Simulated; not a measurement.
# H-type VSe2 bilayer (3R stacking) in a perpendicular field, part 3 of 4

Aim: how the H-type VSe2 bilayer (3R stacking) screens a field along its normal, and what the field does to its bands. A positive field points along +c.

Plane-wave DFT, PBE-D3(BJ), built-in PAW.

So far, gap along the path (eV): step 4 (single point, field 0.1 V/Å) 0.0327.

In doubt: warnings of the run leave room for a lower electronic state, so energies may not be the lowest and differences between runs may mislead.

## (7) Atoms held, field -0.3 V/Å

Input file input.yaml:

```yaml
crystal:
  lattice:
    - [3.2927069591, 0.0, 0.0]
    - [-1.6463534796, 2.8515678738, 0.0]
    - [0.0, 0.0, 27.365892681]
  atoms:
    - { symbol: Se, position: [0.3333333333, 0.6666666667, 0.3288765364], spin: -0.04 }
    - { symbol: V, position: [0.0, 0.0, 0.3876129451], spin: 0.84 }
    - { symbol: Se, position: [0.3333333333, 0.6666666667, 0.4456776909], spin: -0.04 }
    - { symbol: Se, position: [0.6666666667, 0.3333333333, 0.5543353068], spin: 0.04 }
    - { symbol: V, position: [0.3333333333, 0.6666666667, 0.6125618493], spin: -0.84 }
    - { symbol: Se, position: [0.6666666667, 0.3333333333, 0.6711234636], spin: 0.04 }
magnetization:
  spin_polarized: true
kpoints:
  mp_grid: { grid: [18, 18, 1] }
  band_path:
    path: [[0, 0, 0], [0.5, 0, 0], [0.33333333, 0.33333333, 0], [0, 0, 0]]
    npoints: 16
hamiltonian:
  xc: pbe
  dispersion: d3bj
scf:
  occupations: { method: fermi_dirac, width: 0.02585 }
  convergence: { dr2_threshold: 1.0e-10 }
efield:
  axis: 3
  dipole_correction: true
  ramp_position: 0.9572
  ramp_width: 0.0856
  amplitude: -0.3
output:
  dos: { projected: true, e_range: [-6, 5] }
  bader: true
  write_potential: true
  write_density: true
  volumetric_format: npy
  elf: true
```

Started as:

```bash
$ dft run input.yaml --threads 4 --pin off --max-ram 12288MiB --backend cpu --events-out ev --progress --plain --runs-dir out
```

Numbers of over 12 decimals in the logs are rounded to 6 here.

The log of the run:

```text
[...]
Crystal: 6 atoms, lattice volume = 256.949 Å³
Basis set: ecut = 420 eV, 5107 PW (Γ)
Bands: 56, of which v1, the nominal top of the filled ones, is band 45 counted from 1 (44 counted from 0)
Symmetry: 6 space group operations
k-points: 37 of 324 (time reversal used)
[...]
Starting moments: Σ|m| = 1.84 μB on 6 of 6 sites
[...]
--- Bader charges: 6 sites ---
  site symbol  charge [e]  shift [e]    m [muB]
     0     Se     -0.6093     0.0006    -0.0100
     1      V      1.2512     0.0014     0.9814
     2     Se     -0.6273     0.0007     0.0025
     3     Se     -0.6231     0.0007    -0.0021
     4      V      1.2483     0.0013    -0.9672
     5     Se     -0.6398     0.0007     0.0061
  estimated error of the sums over rays = 6.3e-4 e
[key lines of the parts left out:]
SCF converged after 16 iterations
Magnetization: 0.0107 μB (45.0053 up, 44.9947 down)
Free energy (F): -27707.673732 eV
Fermi energy:    1.998733 eV
Dipole field:    D = -0.125404 V/Å  (p = -0.178072 e·Å, saw-weighted, corrected)
```

Elapsed: 79 s, on 4 threads of Arm Neoverse V1, shared host; peak memory 1.4 GiB; 5.2 min of CPU time.

The dipole is -0.178 e·Å, -0.180 e·Å from its value without field.

## (8) Response, atoms held

This step: plane-wave DFT, PBE-D3(BJ), built-in PAW; response to a field along the normal, atoms held.

The dipoles give the slope, and the difference of two potentials shows where the field is screened.

This step gave:

- equivalent conductor thickness p/(ε₀AE): 11.55 Å
- distance between the outer atoms: 9.366 Å

The dipole of the cell by applied field:

| applied field (V/Å) | dipole of the cell (e·Å) |
| --- | --- |
| -0.300 | -0.178 |
| -0.100 | -0.0581 |
| 0.000 | 0.00187 |
| 0.100 | 0.0618 |
| 0.500 | 0.302 |

Table of total moment by applied field:

| applied field (V/Å) | total moment (μB) |
| --- | --- |
| -0.300 | 0.0107 |
| -0.100 | 0.00673 |
| 0.000 | 0.00398 |
| 0.100 | 5.3e-4 |
| 0.500 | -0.0157 |

Local field over the applied field, running mean. From the potentials at -0.1 and 0.1 V/Å; running mean over 2.5 Å. Local field over applied field against z:

| z (Å) | local field over applied field |
| --- | --- |
| 5 | 0.995 |
| 6 | 0.959 |
| 7 | 0.780 |
| 8 | 0.440 |
| 9 | 0.130 |
| 10 | 0.0294 |
| 11 | 0.0143 |
| 12 | 0.0149 |
| 13 | 0.0394 |
| 14 | 0.0430 |
| 15 | 0.0174 |
| 16 | 0.0122 |
| 17 | 0.0175 |
| 18 | 0.0778 |
| 19 | 0.314 |
| 20 | 0.664 |
| 21 | 0.920 |
| 22 | 0.989 |
| 23 | 0.999 |

Electrons, planar mean, per unit field. Table of induced electron density by z:

z (Å), induced electron density (e/Å³ per V/Å) and a bar from the least value:
```
      4.5    0.00001 ###############
      5.0    0.00002 ###############
      5.5    0.00007 ###############
      6.0    0.00019 ################
      6.5    0.00052 #################
      7.0    0.00129 ####################
      7.5    0.00271 ##########################
      8.0    0.00358 ##############################
      8.5    0.00152 #####################
      9.0    0.00071 ##################
      9.5    0.00071 ##################
     10.0   -0.00085 ###########
     10.5    0.00061 ##################
     11.0   -0.00013 ##############
     11.5    0.00017 ################
     12.0   -0.00018 ##############
     12.5   -0.00020 ##############
     13.0   -0.00038 #############
     13.5   -0.00017 ##############
     14.0    0.00032 ################
     14.5    0.00037 #################
     15.0    0.00013 ################
     15.5    0.00019 ################
     16.0   -0.00020 ##############
     16.5   -0.00037 #############
     17.0    0.00021 ################
     17.5    0.00042 #################
     18.0   -0.00077 ############
     18.5   -0.00073 ############
     19.0   -0.00221 ######
     19.5   -0.00357 
     20.0   -0.00227 #####
     20.5   -0.00101 ###########
     21.0   -0.00040 #############
     21.5   -0.00015 ##############
     22.0   -0.00005 ###############
     22.5   -0.00002 ###############
     23.0   -0.00001 ###############
```

By hand: between -0.1 and 0.1 V/Å the dipole changes by 0.1198 e·Å, a slope of 0.5992 e·Å²/V. A perfect conductor of thickness t has p = ε₀AEt, so t = 180.95 × 0.5992 / 9.389 = 11.55 Å (e/ε₀ = 180.95 V·Å, A in Å²).

The induced dipole is that of a conductor 11.55 Å thick.

## (9) Relaxing in the field, field 0.1 V/Å

This step: plane-wave DFT, PBE-D3(BJ), built-in PAW.

Now the atoms may follow the field. A weak field makes forces of meV/Å to tens of meV/Å, so the force tolerance is set well below the usual one.

input.yaml, the sections that differ from step 7:

```yaml
kpoints:
  mp_grid: { grid: [12, 12, 1] }
efield:
  axis: 3
  dipole_correction: true
  ramp_position: 0.9598
  ramp_width: 0.0804
  amplitude: 0.1
relax:
  f_tol: 0.001
  max_steps: 60
output:
  write_potential: true
  write_density: true
  volumetric_format: npy
# crystal, magnetization, hamiltonian, scf: as in step 7
```

The log of the run:

```text
[...]
Crystal: 6 atoms, lattice volume = 256.949 Å³
Basis set: ecut = 420 eV, 5107 PW (Γ), exchange–correlation on 48×48×384 points (8 copies of the dense FFT grid, shifted against one another)
Bands: 56, of which v1, the nominal top of the filled ones, is band 45 counted from 1 (44 counted from 0)
Symmetry: 6 space group operations
k-points: 19 of 144 (time reversal used)
[...]
Starting moments: Σ|m| = 1.84 μB on 6 of 6 sites
[...]
SCF iter   1: F=—  HF=-27705.782740 eV  |F-HF|=—  |Δ(HF+E_count)|=         —  Δρ=1.33e-2 (↑1.33e-2 ↓1.33e-2)  dr2=3.02e0  dr2_m=4.01e-2  M=0.003 μB ∫|m|=1.627 μB  β_m=0.30  ethr=3.10e-3  p=0.061 e·Å  D=4.32e-2 V/Å  ΔV_dip=-1.18 eV  dr2_dipole=3.95e-4  V_vac-E_F(+/−)=6.66/5.39 eV  ⟨swp⟩=7.7  Hψ=8320  notcnv=0  defer=17
[...]
SCF iter  18: F=-27707.650072 eV  HF=-27707.650072 eV  |F-HF|=8.22e-10  |Δ(HF+E_count)|=  1.89e-10  Δρ=7.73e-8 (↑7.73e-8 ↓6.62e-8)  dr2=3.29e-11  dr2_m=9.61e-13  M=0.000 μB ∫|m|=2.454 μB  ethr=1.00e-12  p=0.062 e·Å  D=4.34e-2 V/Å  ΔV_dip=-1.19 eV  dr2_dipole=2.33e-12  V_vac-E_F(+/−)=6.01/4.75 eV  ⟨swp⟩=5.0  Hψ=8974  notcnv=0
SCF 1 converged in 18 iterations: F = -27707.650072 eV  dr2 = 3.29e-11
[...]
relax step   1: F+E_penalty+E_count = -27707.65007174 eV  Δ(F+E_penalty+E_count) = +0.000e0 eV  max|allowed force component| = 1.823e-2 eV/Å  Δτ_max = 0.0000 Å  (18 SCF iters, accepted)
[...]
SCF iter  13: F=-27707.649971 eV  HF=-27707.649971 eV  |F-HF|=1.09e-10  |Δ(HF+E_count)|=  9.53e-10  Δρ=6.18e-8 (↑4.25e-8 ↓6.18e-8)  dr2=3.23e-11  dr2_m=3.86e-12  M=-0.000 μB ∫|m|=2.468 μB  ethr=1.00e-12  p=0.062 e·Å  D=4.35e-2 V/Å  ΔV_dip=-1.19 eV  dr2_dipole=2.36e-12  V_vac-E_F(+/−)=6.01/4.75 eV  ⟨swp⟩=5.2  Hψ=9351  notcnv=0
SCF 2 converged in 13 iterations: F = -27707.649971 eV  dr2 = 3.23e-11
relax step   2: F+E_penalty+E_count = -27707.64997129 eV  Δ(F+E_penalty+E_count) = +1.004e-4 eV  max|allowed force component| = 1.959e-2 eV/Å  Δτ_max = 0.0214 Å  (13 SCF iters, rejected (line search))
SCF iter   1: F=—  HF=-27707.649841 eV  |F-HF|=—  |Δ(HF+E_count)|=         —  Δρ=5.36e-4 (↑5.36e-4 ↓5.36e-4)  dr2=1.48e-3  dr2_m=2.80e-4  M=-0.000 μB ∫|m|=2.468 μB  β_m=0.30  ethr=1.63e-5  p=0.062 e·Å  D=4.35e-2 V/Å  ΔV_dip=-1.19 eV  dr2_dipole=9.92e-8  V_vac-E_F(+/−)=6.01/4.75 eV  ⟨swp⟩=3.0  Hψ=4020  notcnv=0  defer=76
[...]
SCF iter  14: F=-27707.650085 eV  HF=-27707.650085 eV  |F-HF|=5.46e-11  |Δ(HF+E_count)|=  3.06e-10  Δρ=3.28e-8 (↑2.77e-8 ↓3.28e-8)  dr2=1.81e-11  dr2_m=8.81e-14  M=-0.000 μB ∫|m|=2.466 μB  ethr=1.00e-12  p=0.062 e·Å  D=4.35e-2 V/Å  ΔV_dip=-1.19 eV  dr2_dipole=7.71e-15  V_vac-E_F(+/−)=6.01/4.75 eV  ⟨swp⟩=5.0  Hψ=9012  notcnv=0
SCF 3 converged in 14 iterations: F = -27707.650085 eV  dr2 = 1.81e-11
relax step   3: F+E_penalty+E_count = -27707.65008486 eV  Δ(F+E_penalty+E_count) = -1.312e-5 eV  max|allowed force component| = 2.813e-2 eV/Å  Δτ_max = 0.0091 Å  (14 SCF iters, accepted)
SCF iter   1: F=—  HF=-27707.650120 eV  |F-HF|=—  |Δ(HF+E_count)|=         —  Δρ=5.35e-5 (↑4.80e-5 ↓5.35e-5)  dr2=7.23e-6  dr2_m=4.12e-6  M=-0.000 μB ∫|m|=2.461 μB  β_m=0.38  ethr=1.30e-7  p=0.062 e·Å  D=4.35e-2 V/Å  ΔV_dip=-1.19 eV  dr2_dipole=2.00e-8  V_vac-E_F(+/−)=6.01/4.75 eV  ⟨swp⟩=2.0  Hψ=3670  notcnv=0  defer=76
[...]
SCF iter  11: F=-27707.650148 eV  HF=-27707.650148 eV  |F-HF|=5.82e-11  |Δ(HF+E_count)|=  3.57e-10  Δρ=8.61e-8 (↑5.81e-8 ↓8.61e-8)  dr2=2.17e-11  dr2_m=9.64e-12  M=-0.000 μB ∫|m|=2.461 μB  ethr=1.00e-12  p=0.062 e·Å  D=4.35e-2 V/Å  ΔV_dip=-1.19 eV  dr2_dipole=1.85e-13  V_vac-E_F(+/−)=6.01/4.75 eV  ⟨swp⟩=5.1  Hψ=9188  notcnv=0
SCF 4 converged in 11 iterations: F = -27707.650148 eV  dr2 = 2.17e-11
relax step   4: F+E_penalty+E_count = -27707.65014779 eV  Δ(F+E_penalty+E_count) = -6.293e-5 eV  max|allowed force component| = 4.087e-4 eV/Å  Δτ_max = 0.0020 Å  (11 SCF iters, accepted)
[...]
the band table was solved once a step of the walk had ended and its energy, with any forces and stress, was formed, with the checks that follow a solve (10418 applications of the Hamiltonian). They found nothing against the state; the energy, forces and stress were not computed again (output.eigenvalues in the input reference)
[...]
SCF converged after 11 iterations
Stability not checked: this state was not tested for a lower state beside it, because the mixer in use, unlike msr1, does not test its closes by its own steps (another_mixer; see scf.mixing.algorithm and scf.lower_state_search)
Magnetization: -0.0001 μB (44.9999 up, 45.0001 down)
Absolute magnetization: 2.4515 μB (∫|ρ↑−ρ↓|, with the PAW one-centre terms)
[...]
Per-site moments (μB) at R_I (Å): [(-0.046698, 1.027066), (0.870506, 1.022390), (-0.037491, 1.022390), (0.041594, 1.023755), (-0.869781, 1.023755), (0.043922, 1.025824)]
Free energy (F): -27707.650148 eV
[...]
Internal energy: -27707.647215 eV  (E = F + TS)
E sigma→0 (E₀):  -27707.648681 eV
Entropy (-TS):   -0.002933 eV (-0.489 meV/atom)
Fermi energy:    2.004461 eV
Dipole field:    D = 0.043450 V/Å  (p = 0.061698 e·Å, saw-weighted, corrected)
Work function:   not extracted (applied field tilts the vacuum); planar V_es + V_field profile in the machine report
[...]
--- Forces (eV/Å), atoms counted from 1 ---
  atom   1  Se     0.00000000    -0.00000000    -0.00015996
  atom   2  V      0.00000000     0.00000000    -0.00013686
  atom   3  Se     0.00000000     0.00000000    -0.00010181
  atom   4  Se     0.00000000     0.00000000    -0.00007263
  atom   5  V      0.00000000     0.00000000     0.00040923
  atom   6  Se     0.00000000     0.00000000     0.00006543
  max |Σ_I F_I| component: 3.39e-6 eV/Å
--- Band table (eV; the first three rows and the last of 38) ---
  k-point 0 ↑: bands = [... 41 lower, 1.2309, 1.5537, 1.5537, 1.9941, 3.0440, 4.6764, 4.6764, 4.7800, ... 7 higher]
  k-point 1 ↑: bands = [... 41 lower, 1.2971, 1.4139, 1.4810, 1.9674, 2.9464, 4.3678, 4.4087, 4.5829, ... 7 higher]
  k-point 2 ↑: bands = [... 41 lower, 0.9684, 1.0828, 1.3556, 1.7775, 2.6771, 3.7525, 3.9783, 4.2085, ... 7 higher]
  k-point 18 ↓: bands = [... 41 lower, -0.8671, 0.4485, 0.6570, 1.9409, 2.7117, 2.8330, 3.8110, 3.8820, ... 7 higher]
--- Relaxed structure (4 steps of the walk, 3 accepted, 0 SCFs on fresh bases) ---
  F+E_penalty+E_count = -27707.65014779 eV   max|allowed force component| = 4.087e-4 eV/Å
  atoms:
    - { symbol: Se, position: [0.333333, 0.666667, 0.328601] }
    - { symbol: V, position: [-1.850371707681668e-17, -3.3923481307901146e-17, 0.387357] }
    - { symbol: Se, position: [0.333333, 0.666667, 0.445470] }
    - { symbol: Se, position: [0.666667, 0.333333, 0.554524] }
    - { symbol: V, position: [0.333333, 0.666667, 0.612825] }
    - { symbol: Se, position: [0.666667, 0.333333, 0.671411] }
```

Elapsed: 78 s, on 4 threads; peak memory 0.91 GiB.

The steps of the relaxation:

| step | energy less that of the first step (eV) | largest force component (eV/Å) |
| --- | --- | --- |
| 1 | 0.0000 | 0.0182 |
| 2 | 0.0001 | 0.0196 |
| 3 | 0.0000 | 0.0281 |
| 4 | -0.0001 | 0.0004 |

Relaxation step 2 was tried and not accepted.

The run keeps the 6 symmetry operations that it works with, so distortions that break them were not tested.

The relaxed structure:

```xyz
6
Lattice="3.2927 0.0000 0.0000 -1.6464 2.8516 0.0000 0.0000 0.0000 27.3659" Properties=species:S:1:pos:R:3
Se    0.0000    1.9010    8.9925
V     0.0000    0.0000   10.6004
Se    0.0000    1.9010   12.1907
Se    1.6464    0.9505   15.1750
V     0.0000    1.9010   16.7705
Se    1.6464    0.9505   18.3738
```

Numbers from this step:

| Item | Value |
| --- | --- |
| energy at zero smearing | -27707.6487 eV |
| site moments | -0.04670, 0.8705, -0.03749, 0.04159, -0.8698, 0.04392 μB |
| dipole along the normal | 0.06170 e·Å |

The relaxation took 4 steps and lowered the energy by 7.6e-5 eV; the largest force on the free atoms ends at 4.1e-4 eV/Å.

The dipole is 0.0617 e·Å, 0.0598 e·Å from its value without field.

## (10) Relaxing in the field, field -0.1 V/Å

The opposite sign, again from the field-free geometry; the difference of the two cancels what relaxes without a field.

input.yaml, as its differences from that of step 9:

```diff
@@ -27,3 +27,3 @@
   ramp_width: 0.0804
-  amplitude: 0.1
+  amplitude: -0.1
 relax:
```

The log of the run:

```text
[...]
Crystal: 6 atoms, lattice volume = 256.949 Å³
Basis set: ecut = 420 eV, 5107 PW (Γ), exchange–correlation on 48×48×384 points (8 copies of the dense FFT grid, shifted against one another)
Bands: 56, of which v1, the nominal top of the filled ones, is band 45 counted from 1 (44 counted from 0)
Symmetry: 6 space group operations
[...]
atoms:
    - { symbol: Se, position: [0.333333, 0.666667, 0.328591] }
    - { symbol: V, position: [-1.850371707681668e-17, -3.3923481307901146e-17, 0.387341] }
    - { symbol: Se, position: [0.333333, 0.666667, 0.445470] }
    - { symbol: Se, position: [0.666667, 0.333333, 0.554549] }
    - { symbol: V, position: [0.333333, 0.666667, 0.612825] }
    - { symbol: Se, position: [0.666667, 0.333333, 0.671413] }
[key lines of the parts left out:]
SCF converged after 12 iterations
Magnetization: 0.0076 μB (45.0038 up, 44.9962 down)
Free energy (F): -27707.649831 eV
Fermi energy:    2.000332 eV
Dipole field:    D = -0.041229 V/Å  (p = -0.058545 e·Å, saw-weighted, corrected)
```

Elapsed: 95 s, on 4 threads; peak memory 0.91 GiB.

Step by step:

| step | energy less that of the first step (eV) | largest force component (eV/Å) |
| --- | --- | --- |
| 1 | 0.0000 | 0.0125 |
| 2 | 0.0001 | 0.0182 |
| 3 | 0.0001 | 0.0367 |
| 4 | -0.0001 | 0.0030 |
| 5 | -0.0001 | 0.0004 |

Relaxation steps 2, 3 were tried and not accepted.

The run keeps the 6 symmetry operations that it works with, so distortions that break them were not tested.

The relaxed structure:

```xyz
6
Lattice="3.2927 0.0000 0.0000 -1.6464 2.8516 0.0000 0.0000 0.0000 27.3659" Properties=species:S:1:pos:R:3
Se    0.0000    1.9010    8.9922
V     0.0000    0.0000   10.5999
Se    0.0000    1.9010   12.1907
Se    1.6464    0.9505   15.1757
V     0.0000    1.9010   16.7705
Se    1.6464    0.9505   18.3738
```

Numbers from this step:

| Quantity | Value |
| --- | --- |
| energy at zero smearing | -27707.6483 eV |
| total moment | 0.007622 μB |
| site moments | -0.04649, 0.8712, -0.03840, 0.04038, -0.8630, 0.04370 μB |
| dipole along the normal | -0.05854 e·Å |

The relaxation took 5 steps and lowered the energy by 6.7e-5 eV; the largest force on the free atoms ends at 3.6e-4 eV/Å.

The dipole is -0.0585 e·Å, -0.0604 e·Å from its value without field.

## (11) Response, atoms relaxed

This step: plane-wave DFT, PBE-D3(BJ), built-in PAW; response to a field along the normal, atoms relaxed.

The same analysis on the two relaxed runs holds the ionic part too; their mesh is coarser, so small differences from the held value can come from that.

Numbers from this step:

* equivalent conductor thickness p/(ε₀AE): 11.59 Å
* distance between the outer atoms: 9.382 Å

Dipole of the cell against applied field:

| applied field (V/Å) | dipole of the cell (e·Å) |
| --- | --- |
| -0.1000 | -0.0585 |
| 0.1000 | 0.0617 |

The total moment by applied field:

| applied field (V/Å) | total moment (μB) |
| --- | --- |
| -0.1000 | 0.00762 |
| 0.1000 | -1.5e-4 |

Local field over the applied field, running mean. From the potentials at -0.1 and 0.1 V/Å; running mean over 2.5 Å. Table of local field over applied field by z:

| z (Å) | local field over applied field |
| --- | --- |
| 4.5 | 0.998 |
| 5.0 | 0.995 |
| 5.5 | 0.985 |
| 6.0 | 0.959 |
| 6.5 | 0.899 |
| 7.0 | 0.784 |
| 7.5 | 0.615 |
| 8.0 | 0.438 |
| 8.5 | 0.269 |
| 9.0 | 0.132 |
| 9.5 | 0.0495 |
| 10.0 | 0.0130 |
| 10.5 | 0.00693 |
| 11.0 | 0.00570 |
| 11.5 | 0.00713 |
| 12.0 | 0.0132 |
| 12.5 | 0.0324 |
| 13.0 | 0.0242 |
| 13.5 | 0.0345 |
| 14.0 | 0.0397 |
| 14.5 | 0.0406 |
| 15.0 | 0.0258 |
| 15.5 | 0.0209 |
| 16.0 | 0.0166 |
| 16.5 | 0.00822 |
| 17.0 | 0.00567 |
| 17.5 | 0.0287 |
| 18.0 | 0.0768 |
| 18.5 | 0.162 |
| 19.0 | 0.312 |
| 19.5 | 0.486 |
| 20.0 | 0.660 |
| 20.5 | 0.815 |
| 21.0 | 0.918 |
| 21.5 | 0.968 |
| 22.0 | 0.988 |
| 22.5 | 0.996 |
| 23.0 | 0.999 |

Electrons, planar mean, per unit field. Induced electron density against z:

| z (Å) | induced electron density (e/Å³ per V/Å) |
| --- | --- |
| 4.5 | 7.6e-6 |
| 5.0 | 2.2e-5 |
| 5.5 | 6.9e-5 |
| 6.0 | 2.0e-4 |
| 6.5 | 5.2e-4 |
| 7.0 | 0.00128 |
| 7.5 | 0.00260 |
| 8.0 | 0.00309 |
| 8.5 | -0.00143 |
| 9.0 | 7.2e-4 |
| 9.5 | 0.00293 |
| 10.0 | -0.00367 |
| 10.5 | -0.00134 |
| 11.0 | 0.00500 |
| 11.5 | 9.3e-4 |
| 12.0 | -1.2e-4 |
| 12.5 | 1.2e-4 |
| 13.0 | -2.7e-4 |
| 13.5 | 4.8e-5 |
| 14.0 | 0.00106 |
| 14.5 | 0.00341 |
| 15.0 | 0.0127 |
| 15.5 | -0.0123 |
| 16.0 | -0.00192 |
| 16.5 | -8.4e-4 |
| 17.0 | -4.4e-5 |
| 17.5 | 5.1e-4 |
| 18.0 | -2.2e-5 |
| 18.5 | -0.00143 |
| 19.0 | -0.00243 |
| 19.5 | -0.00365 |
| 20.0 | -0.00232 |
| 20.5 | -0.00103 |
| 21.0 | -4.1e-4 |
| 21.5 | -1.5e-4 |
| 22.0 | -5.2e-5 |
| 22.5 | -1.7e-5 |
| 23.0 | -5.4e-6 |

The induced dipole is that of a conductor 11.59 Å thick.

(Part 3 of 4 ends here.)

[Logs are printed without paths, hosts, clocks, repeated set-up lines and the standing remarks that a program may print on its own settings, such as how far it seeks lower states.]

[Hosts, paths, dates, database ids (printed as entryN), source tags and the programs' standing remarks are cut or masked in the printed files.]

[Maps of the electrostatic potential energy from the program leave out the sawtooth potential of an applied field or a dipole correction, so their vacuum need not be flat; planar profiles and work functions include it.]
